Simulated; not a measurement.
**What other settings do to the phonons of K(110) slab, 3 layers**

Which inputs matter for the phonons of K(110) slab, 3 layers, and which break the run?

Program: an electronic-structure code. Level of theory: DFT LDA, scalar-relativistic, plane waves, PAW; PAW set soft_1. Results are calculated unless marked as measured.

## Step 1: Set-up

The cell holds 3 atoms: 3 K. Its edges and angles: a = 4.358 Å, b = 4.358 Å, c = 38.649 Å, α = 90.0°, β = 90.0°, γ = 64.6°. It derives from K. Vacuum lies along c.

## Step 2: Zone-centre response

The cell comes from relaxations at this level that are not shown. The zone centre comes first: it holds the modes that light can see, as far as symmetry allows. No field response is asked, since the mesh shows no gap.

Input file input.yaml:

```yaml
crystal:
  lattice:
    - [2.3290284513, 3.6828678671, 0.0]
    - [-2.3290284513, 3.6828678671, 0.0]
    - [0.0, 0.0, 38.6492706294]
  atoms:
    - { symbol: K, position: [0.0, 0.0, 0.1692458208] }
    - { symbol: K, position: [0.5, 0.5, 0.2642303421] }
    - { symbol: K, position: [0.0, 0.0, 0.3592148634] }
  periodic: [true, true, false]
kpoints:
  mp_grid: { grid: [12, 12, 1] }
hamiltonian:
  xc: lda
  pseudopotentials: { kind: paw, paw: { folder: soft_1 }, xc_functional: pbe }
scf:
  occupations: { method: methfessel_paxton, width: 0.2 }
output:
  eigenvalues: true
phonons:
  method: dfpt
```

The run is started by

```sh
$ dft run input.yaml --threads 4 --pin off --max-ram 16384MiB --backend cpu --events-out ev --progress --plain --runs-dir out
```

Numbers of over 12 decimals in the logs are rounded to 6 here.

What it wrote:

```text
Warning: crystal.symmetry: narrowed to the stabiliser of the run's FFT grids — unitary ops 8 → 4. A phonons.method: dfpt run fills in the rows of the dynamical matrix that it does not solve by its symmetry operations, which is exact only for operations that map its FFT grids onto themselves: filled in by any other, the frequencies could depend on the order in which like atoms are typed, or, by more than the grids' own error, on where the crystal sits among the grids' points. Excluded: 4 operations. The run can therefore solve more perturbations, solve them on more k-points, or both, and cost more. [rest of the remark cut]
Engine: dft, aarch64-unknown-linux-gnu
Pseudopotentials: kind: paw
Pseudopotential: K, paw, valence charge 9, recommended cutoff 420 eV (normal), soft_1/K.paw
Functional definition: SPW92
  exchange = slater_x
  correlation = pw_c
Crystal: 3 atoms, lattice volume = 663.029 Å³
Basis set: ecut = 420 eV, 12967 PW (Γ), exchange–correlation on 60×60×540 points (8 copies of the dense FFT grid, shifted against one another)
Bands: 18, of which v1, the nominal top of the filled ones, is band 14 counted from 1 (13 counted from 0)
Symmetry: 8 space group operations
k-points: 43 of 144 (irreducible under 4 space group operations)
Non-local potential: K, projectors of the file, l = 0: 3, l = 1: 2, l = 2: 2
PAW form: soft (Blöchl's): semilocal exchange-correlation on the pseudo side does not see the compensation charge
PAW frozen core: K, regenerated for the run's functional, and the local potential with it (the file was generated under x = pbe(κ = 0.804, μ = 0.219515), c = pbe(β = 0.066725))
PAW one-centre angular grid: K, 110 points (default); XC on 64 Gauss nodes
Initial density: superposition of atomic densities (neutral atoms: chi_scale 0, normalization atom)
Initial wavefunctions: pseudopotential atomic-orbital guess
Functional: x = slater, c = lda
SCF iter   1: F=—  HF=-4488.625137 eV  |F-HF|=—  |Δ(HF+E_count)|=         —  Δρ=3.35e-3  dr2=9.27e-1  ethr=3.10e-3  ⟨swp⟩=13.1  Hψ=6422  notcnv=0
preconditioner: auto → LDOS  [metal: Δε(μ)=0.067 eV  Ē_g=2.271 eV  σ=0.200 eV  W_gap=0.28  n_scr=22 (ndim 8)  ℏωp=2.5 eV  f_vac=0.649  D(μ)=2.26/eV (n_scr^D=8)  β→1.0]
SCF iter   2: F=—  HF=-4488.475191 eV  |F-HF|=—  |Δ(HF+E_count)|=   1.50e-1  S|Δr|=    0.00e0  Δρ=2.14e-3  dr2=3.79e-2  ethr=3.10e-3  ⟨swp⟩=3.3  Hψ=1709  notcnv=0
SCF iter   3: F=—  HF=-4488.468779 eV  |F-HF|=—  |Δ(HF+E_count)|=   6.41e-3  S|Δr|=    0.00e0  Δρ=1.20e-3  dr2=1.98e-2  ethr=1.40e-4  ⟨swp⟩=2.0  Hψ=1357  notcnv=0
SCF iter   4: F=—  HF=-4488.464980 eV  |F-HF|=—  |Δ(HF+E_count)|=   3.80e-3  S|Δr|=    0.00e0  Δρ=3.93e-4  dr2=2.33e-3  ethr=7.35e-5  ⟨swp⟩=2.7  Hψ=1117  notcnv=0
SCF iter   5: F=—  HF=-4488.464487 eV  |F-HF|=—  |Δ(HF+E_count)|=   4.93e-4  S|Δr|=    0.00e0  Δρ=1.02e-4  dr2=2.11e-4  ethr=8.63e-6  ⟨swp⟩=2.3  Hψ=1388  notcnv=0
SCF iter   6: F=—  HF=-4488.464457 eV  |F-HF|=—  |Δ(HF+E_count)|=   2.96e-5  S|Δr|=    0.00e0  Δρ=1.45e-5  dr2=4.12e-6  ethr=7.82e-7  ⟨swp⟩=2.4  Hψ=1195  notcnv=0
SCF iter   7: F=—  HF=-4488.464456 eV  |F-HF|=—  |Δ(HF+E_count)|=   1.27e-6  S|Δr|=    0.00e0  Δρ=2.22e-6  dr2=2.32e-7  ethr=1.53e-8  ⟨swp⟩=2.2  Hψ=1258  notcnv=0
SCF iter   8: F=—  HF=-4488.464558 eV  |F-HF|=—  |Δ(HF+E_count)|=   1.02e-4  S|Δr|=    0.00e0  Δρ=6.67e-7  dr2=5.62e-9  ethr=8.59e-10  ⟨swp⟩=2.1  Hψ=947  notcnv=0
SCF iter   9: F=—  HF=-4488.464558 eV  |F-HF|=—  |Δ(HF+E_count)|=   3.88e-9  S|Δr|=    0.00e0  Δρ=1.80e-7  dr2=3.79e-10  ethr=2.08e-11  ⟨swp⟩=2.3  Hψ=1408  notcnv=0
SCF iter  10: F=—  HF=-4488.464558 eV  |F-HF|=—  |Δ(HF+E_count)|=  2.64e-10  S|Δr|=    0.00e0  Δρ=7.56e-8  dr2=4.28e-11  ethr=1.40e-12  ⟨swp⟩=2.1  Hψ=1287  notcnv=0
SCF iter  11: F=-4488.464558 eV  HF=-4488.464558 eV  |F-HF|=5.46e-11  |Δ(HF+E_count)|=  1.64e-11  S|Δr|=    0.00e0  Δρ=2.16e-8  dr2=8.24e-12  ethr=1.00e-12  ⟨swp⟩=10.7  Hψ=4940  notcnv=0
SCF 1 converged in 11 iterations: F = -4488.464558 eV  dr2 = 8.24e-12
  greatest PAW one-centre occupation: 0.986 electrons in one spin orbital (limit 2), on the K atom at site 2 (counted from 0), in its partial waves of l = 0
DFPT response loops at Γ: preconditioner auto → none (partly filled bands, converged f_vac=0.662); β = 0.50; Broyden in place of MSR1
SCF converged after 11 iterations
Stability not checked: this state was not tested for a lower state beside it, because cold or Methfessel-Paxton smearing, or corrected tetrahedra, fill the levels in a way that the test cannot read (fill_not_monotonic; see scf.lower_state_search)
Free energy (F): -4488.464558 eV
Harris-Foulkes:  -4488.464558 eV  (|F-HF|=5.46e-11)
Internal energy: -4488.459789 eV  (E = F + TS)
E sigma→0 (E₀):  -4488.463366 eV
Entropy (-TS):   -0.004770 eV (-1.590 meV/atom)
Fermi energy:    -2.597958 eV
--- Per-component energies (eV) ---
  E_band       = -544.094886
  E_kinetic    = 757.229360
  E_local      = -25854.576904  (includes V_loc(G=0)·N_el)
  E_nonlocal   = 47.833540
  E_hartree    = 12542.101506
  E_xc         = -394.532895
  E_vxc        = -485.357543  (∫ρ·V_xc dr)
  E_paw        = -2229.115294  (= ΣΔE_a)
  E_vpaw       = -93.426046  (= ΣTr[D̂ρ^β])
  E_aug_tail   = -0.000012  (compensation charges beyond the density's cutoff)
  E_ewald      = 10641.828410
  E_core_change = 0.772501  (= ΣΔE_core)
  E_smearing   = -0.004770  (= −TS)
  E_closure    = 0.000000  (closes the sum)
  Σ components = -4488.464558   (vs F -4488.464558, Δ=0.00e0)
--- Band table (eV; the first three rows and the last of 43) ---
  k-point 0: bands = [... 10 lower, -18.0019, -17.9834, -4.7694, -4.1582, -3.2118, -1.9858, -1.2941, -0.4714]
  k-point 1: bands = [... 10 lower, -18.0060, -17.9865, -4.6900, -4.0806, -3.1353, -1.9407, -1.2322, -0.4207]
  k-point 2: bands = [... 10 lower, -18.0199, -17.9920, -4.4556, -3.8522, -2.9111, -1.8065, -1.0527, -0.2739]
  k-point 42: bands = [... 10 lower, -18.0347, -18.0207, -2.1374, -1.8773, -1.5753, -1.5463, -0.9798, -0.7634]
--- Phonons (Γ-DFPT): 9 representative perturbations + reference, on 43 of 144 k-points (Σ response iterations 50) ---
  ASR residual: 5.601e-5 → 0.000e0 eV/Å²; symmetrization residual: 6.198e-6 eV/Å²
  The last average, over the group as it would stand without the narrowing to the FFT grids, took up to 1.525e-6 eV/Å² of the zone centre's force constants
  ASR residual per site (eV/Å²): 3.54e-5 5.60e-5 4.05e-5
  Γ frequencies (cm⁻¹): -14.34 -8.13 0.00 0.00 0.00 24.67 42.29 42.83 74.37
  non-analytic LO–TO correction: not included (Born effective charges unavailable; polar crystals: no LO–TO splitting at Γ)
```

It took 3.6 min on 4 threads of Arm Neoverse V1, shared host; peak memory 2.1 GiB.

Numbers from this step:

| Item | Value |
| --- | --- |
| gap on the k-mesh | 0 eV |
| sum-rule residual before enforcement | 5.60e-5 eV/Å² |
| point group | mmm |
| area per atom | 5.718 Å² |
| highest optical mode at the zone centre (no LO-TO term) | 74.37 cm⁻¹ |
| lowest optical zone-centre mode | -14.34 cm⁻¹ |

Patterns of degenerate modes are one choice out of their space. Modes at Γ (negative means imaginary):

| mode | frequency (cm⁻¹) | symmetry |
| --- | --- | --- |
| 1 | -14.3 | B2u |
| 2 | -8.1 | B3g |
| 3 | 0.0 | acoustic |
| 4 | 0.0 | acoustic |
| 5 | 0.0 | acoustic |
| 6 | 24.7 | B2g |
| 7 | 42.3 | Ag |
| 8 | 42.8 | B3u |
| 9 | 74.4 | B1u |

Displacements in mode 1 (-14.3 cm⁻¹), the largest set to 1:
```
K1   0.00 -0.50  0.00
K2   0.00  1.00  0.00
K3   0.00 -0.50  0.00
```

Displacements in mode 9 (74.4 cm⁻¹), the largest set to 1:
```
K1   0.00  0.00 -0.50
K2   0.00  0.00  1.00
K3   0.00  0.00 -0.50
```

Before it was imposed, the acoustic sum rule was missed by 5.6e-5 eV/Å². Small misses are needed for a sound result but don't prove that mesh and cutoff are converged. The lowest optical mode is imaginary, 14.3i cm⁻¹, so the energy falls along it.

## Step 3: Response at finite wavevector

Stability and thermal properties need the whole zone. Linear response on a 4×4×1 q mesh gives force constants as far as a supercell of that size would.

input.yaml: that of step 2 with these lines changed.

```diff
@@ -21 +21,6 @@
   method: dfpt
+  qmesh: [4, 4, 1]
+  temperatures: { t_max: 1000, t_step: 50 }
+  qpath:
+    path: [[0.0, 0.0, 0.0], [0.5, 0.5, 0.0], [0.65001904, 0.34998096, 0.0]]
+    npoints: 10
```

What it wrote:

```text
[...]
Crystal: 3 atoms, lattice volume = 663.029 Å³
Basis set: ecut = 420 eV, 12967 PW (Γ), exchange–correlation on 60×60×540 points (8 copies of the dense FFT grid, shifted against one another)
Bands: 18, of which v1, the nominal top of the filled ones, is band 14 counted from 1 (13 counted from 0)
Symmetry: 8 space group operations
k-points: 43 of 144 (irreducible under 4 space group operations)
[...]
SCF iter   1: F=—  HF=-4488.625137 eV  |F-HF|=—  |Δ(HF+E_count)|=         —  Δρ=3.35e-3  dr2=9.27e-1  ethr=3.10e-3  ⟨swp⟩=13.1  Hψ=6422  notcnv=0
[...]
SCF iter  11: F=-4488.464558 eV  HF=-4488.464558 eV  |F-HF|=5.46e-11  |Δ(HF+E_count)|=  1.64e-11  S|Δr|=    0.00e0  Δρ=2.16e-8  dr2=8.24e-12  ethr=1.00e-12  ⟨swp⟩=10.7  Hψ=4940  notcnv=0
SCF 1 converged in 11 iterations: F = -4488.464558 eV  dr2 = 8.24e-12
[...]
phonons: the bands overlap, so this run is a metal and interpolates without the dipole-dipole term. If the crystal is really an insulator or semiconductor, its LO-TO splitting is missing
NSCF: frozen V_eff on 43 k-points
WARN: eigensolver did not converge in 9 slots of this pass, the one above among them; of largest residual over every band (k=3): 1 band(s) unlocked (lowest unlocked band 17, counted from 0; max residual 7.24e-5 eV among the unlocked bands, 7.24e-5 eV over every band); of lowest unlocked band (k=3): band 17
[...]
DFPT response loops at q = (0, 0, 0) (fractional): preconditioner auto → none (partly filled bands, converged f_vac=0.662); β = 0.50; Broyden in place of MSR1
[...]
SCF converged after 11 iterations
[...]
Free energy (F): -4488.464558 eV
[...]
Internal energy: -4488.459789 eV  (E = F + TS)
E sigma→0 (E₀):  -4488.463366 eV
Entropy (-TS):   -0.004770 eV (-1.590 meV/atom)
Fermi energy:    -2.597958 eV
[...]
--- Band table (eV; the first three rows and the last of 43) ---
  k-point 0: bands = [... 10 lower, -18.0019, -17.9834, -4.7694, -4.1582, -3.2118, -1.9858, -1.2941, -0.4714]
  k-point 1: bands = [... 10 lower, -18.0060, -17.9865, -4.6900, -4.0806, -3.1353, -1.9407, -1.2322, -0.4207]
  k-point 2: bands = [... 10 lower, -18.0199, -17.9920, -4.4556, -3.8522, -2.9111, -1.8065, -1.0527, -0.2739]
  k-point 42: bands = [... 10 lower, -18.0347, -18.0207, -2.1374, -1.8773, -1.5753, -1.5463, -0.9798, -0.7634]
--- Phonons (Γ-DFPT): 9 representative perturbations + reference (Σ response iterations 50) ---
  ASR residual: 4.626e-5 → 0.000e0 eV/Å²; symmetrization residual: 6.171e-6 eV/Å²
[...]
ASR residual per site (eV/Å²): 2.90e-5 4.63e-5 3.36e-5
  Γ frequencies (cm⁻¹): -14.34 -8.13 0.00 0.00 0.00 24.67 42.29 42.83 74.37
--- Phonons (arbitrary-q DFPT): 7 irreducible q on the 4×4×1 mesh ---
  q = [0.0000, 0.0000, 0.0000] (star 1, of the zone-centre solve; hermiticity 2.33e-5, symmetrization 5.41e-13, taken by the last average 2.80e-6): -14.34 -8.13 -0.00 0.00 0.00 24.67 42.29 42.83 74.37
  q = [0.0000, 0.2500, 0.0000] (star 4, 9 solved perturbations on 144 of 144 k-point pairs: no pair is spared here; hermiticity 8.13e-6, symmetrization 5.54e-8, taken by the last average 4.33e-6): 17.52 22.09 29.51 31.95 39.95 56.26 57.26 67.52 73.05
[...]
sum rule: each row above includes the acoustic sum rule's correction from the zone centre's row sums; it moved no ω² by more than (0.57 cm⁻¹)²
  mesh force constants: q→R imaginary residual 2.57e-18; ASR residual 4.626e-5 → 0.000e0 eV/Å²; symmetrization residual 4.441e-16 eV/Å²
  interpolated dispersion: 21 rows × 9 modes
  density of states and harmonic sums: on the 16×16×1 q-mesh, interpolated from the force constants of a 4×4×1 supercell (no non-analytic term)
  largest difference from the sums on the solved wave vectors: F 8.34e-2 eV, S 1.03e-4 and C_V 1.97e-5 eV/K
  zero-point energy: 0.028400 eV/cell   skipped modes (ω ≤ 0): 26, of them read as no rigid motion or as one in doubt: 23 (2.617e-1 modes/cell left out, lowest -16.31 cm⁻¹)   left out of the sums: 3.04e-2 of the cell's modes: C_V's classical limit lies that fraction below 3 k_B per atom; for a crystal, a wire or a layer, F and S can be off by more, and a phonons.interpolated_qmesh denser along its periods is the remedy for the sampling
```

The job ended after 47 min (4 threads; peak memory 4.8 GiB; 3.1 h of CPU time).

This step gave:

```
sum-rule residual before enforcement                    : 4.63e-5 eV/Å²
lowest frequency on the path                            : -16.31 cm⁻¹
highest frequency on the path or at a solved wavevector : 86 cm⁻¹
lowest mode on the q mesh (acoustic modes at Γ apart)   : -16.31 cm⁻¹
```

Frequencies (cm⁻¹) solved at each irreducible wavevector; negative means imaginary. Frequencies by wavevector, by row:

| q in reciprocal lattice units | star | mode 1 | mode 2 | mode 3 | mode 4 | mode 5 | mode 6 | mode 7 | mode 8 | mode 9 |
| --- | --- | --- | --- | --- | --- | --- | --- | --- | --- | --- |
| 0 0 0 | 1 | -14.3 | -8.1 | 0 | 0 | 0 | 24.7 | 42.3 | 42.8 | 74.4 |
| 0 0.25 0 | 4 | 17.5 | 22.1 | 29.5 | 31.9 | 40 | 56.3 | 57.3 | 67.5 | 73 |
| 0 -0.5 0 | 2 | 25.1 | 32.4 | 38.9 | 43.1 | 47.4 | 56.9 | 80.3 | 84.9 | 85.1 |
| 0.25 0.25 0 | 2 | -10 | 34.9 | 40.5 | 43.9 | 56 | 56.4 | 59.6 | 60.5 | 72.9 |
| 0.25 -0.5 0 | 4 | 21.3 | 31.9 | 53.1 | 55.8 | 62.5 | 68.8 | 77.3 | 79.7 | 79.8 |
| 0.25 -0.25 0 | 2 | 30.7 | 41.9 | 46.9 | 56.2 | 59.9 | 61.2 | 67.4 | 76.9 | 77.3 |
| -0.5 -0.5 0 | 1 | -16.3 | 39.2 | 49.4 | 57 | 67.6 | 71.7 | 82.3 | 84.8 | 86 |

Symmetry leaves 7 wavevectors to solve. The lowest mode among them, the acoustic zeros apart, lies at q = (-0.5, -0.5, 0) and is imaginary, 16.3i cm⁻¹, so the energy falls along it.

## Step 4: Test: the unrelaxed cell

The change under test: the unrelaxed cell. Away from rest the second derivatives are not those of a minimum. Against the base run the input also has a 2×2×1 q mesh and a cap on SCF iterations.

The program solves this slab on a cell height of its own, 38.6 Å, in place of the one typed.

input.yaml, the sections that differ from step 3:

```yaml
crystal:
  lattice:
    - [2.625, 3.71231, 0.0]
    - [-2.625, 3.71231, 0.0]
    - [0.0, 0.0, 20.42462]
  atoms:
    - { symbol: K, position: [0.0, 0.0, 0.318243] }
    - { symbol: K, position: [0.5, 0.5, 0.5] }
    - { symbol: K, position: [0.0, 0.0, 0.681757] }
  periodic: [true, true, false]
scf:
  occupations: { method: methfessel_paxton, width: 0.2 }
  max_iter: 60
phonons:
  method: dfpt
  qmesh: [2, 2, 1]
  temperatures: { t_max: 1000, t_step: 50 }
  qpath:
    path: [[0.0, 0.0, 0.0], [0.5, 0.5, 0.0], [0.65001904, 0.34998096, 0.0]]
    npoints: 10
# kpoints, hamiltonian, output: as in step 3
```

What it wrote:

```text
Warning: crystal.periodic: the lattice vector that does not repeat stood 0.000° off the slab's normal, 20.425 Å along it as the deck builds it. The run solves the slab on a vector along the normal, 38.649 Å long, with every atom where it was (on the deck's vector they left 13.00 Å outside them, and the widest stretch free of ions among them is 3.71 Å). A fractional position that the run reports is one of the run's ce [...]
[...]
crystal.periodic: the lattice vector that does not repeat stood 0.000° off the slab's normal, 20.425 Å along it as the deck builds it. The run solves the slab on a vector along the normal, 38.649 Å long, with every atom where it was (on the deck's vector they left 13.00 Å outside them, and the widest stretch free of ions among them is 3.71 Å). A fractional position that the run reports is one of the run's cell, which [...]
[...]
Crystal: 3 atoms, lattice volume = 753.260 Å³
Basis set: ecut = 420 eV, 14809 PW (Γ), exchange–correlation on 64×64×540 points (8 copies of the dense FFT grid, shifted against one another)
Bands: 18, of which v1, the nominal top of the filled ones, is band 14 counted from 1 (13 counted from 0)
Symmetry: 8 space group operations
k-points: 43 of 144 (irreducible under 4 space group operations)
[...]
iter 1 solved again at ethr=2.99e-3 eV; its pass at ethr=3.10e-3 eV (dr2=8.07e-1 eV) is discarded
[...]
SCF iter  11: F=-4488.401449 eV  HF=-4488.401449 eV  |F-HF|=5.09e-11  |Δ(HF+E_count)|=  2.46e-10  S|Δr|=    0.00e0  Δρ=1.94e-8  dr2=7.36e-12  ethr=1.00e-12  ⟨swp⟩=12.8  Hψ=5385  notcnv=0
SCF 1 converged in 11 iterations: F = -4488.401449 eV  dr2 = 7.36e-12
[...]
SCF converged after 11 iterations
[...]
Free energy (F): -4488.401449 eV
[...]
Internal energy: -4488.392376 eV  (E = F + TS)
E sigma→0 (E₀):  -4488.399180 eV
Entropy (-TS):   -0.009073 eV (-3.024 meV/atom)
Fermi energy:    -2.543718 eV
[...]
--- Band table (eV; the first three rows and the last of 43) ---
  k-point 0: bands = [... 10 lower, -18.0484, -18.0353, -4.5341, -3.9463, -3.0187, -1.8547 (-1.8547°), -1.1621, -0.3641]
  k-point 1: bands = [... 10 lower, -18.0502, -18.0372, -4.4687, -3.8823, -2.9558, -1.8141 (-1.8142°), -1.1100, -0.3206]
  k-point 2: bands = [... 10 lower, -18.0573, -18.0401, -4.2748, -3.6930, -2.7702, -1.6932 (-1.6932°), -0.9595, -0.1961]
  k-point 42: bands = [... 10 lower, -18.0751, -18.0549, -1.9261, -1.7063, -1.3710, -1.3639, -0.9001, -0.5939]
  ° read free of the cell's end (the report's vacuum.weakly_bound_levels)
[...]
ASR residual: 6.511e-5 → 0.000e0 eV/Å²; symmetrization residual: 5.805e-6 eV/Å²
[...]
ASR residual per site (eV/Å²): 1.61e-5 6.51e-5 1.63e-5
  Γ frequencies (cm⁻¹): 0.00 0.00 0.00 7.18 11.41 24.34 32.88 42.14 59.52
--- Phonons (arbitrary-q DFPT): 3 irreducible q on the 2×2×1 mesh ---
[...]
interpolated dispersion: 21 rows × 9 modes
[...]
zero-point energy: 0.023041 eV/cell   skipped modes (ω ≤ 0): 3   left out of the sums: 1.70e-3 of the cell's modes: C_V's classical limit lies that fraction below 3 k_B per atom; for a crystal, a wire or a layer, F and S can be off by more, and a phonons.interpolated_qmesh denser along its periods is the remedy for the sampling
```

It took 12 min on 4 threads; peak memory 3.2 GiB; 49 min of CPU time.

The run finished. A setting was moved off its sound value on purpose, so it serves as a test and not as the result.

The fault put into the input: phonons at the unrelaxed input cell.

(Continued in part 2 of 2.)

[Logs are printed without paths, hosts, clocks, repeated set-up lines and the standing remarks that a program may print on its own settings, such as how far it seeks lower states.]

[Hosts, paths, dates, database ids (printed as entryN), source tags and the programs' standing remarks are cut or masked in the printed files.]
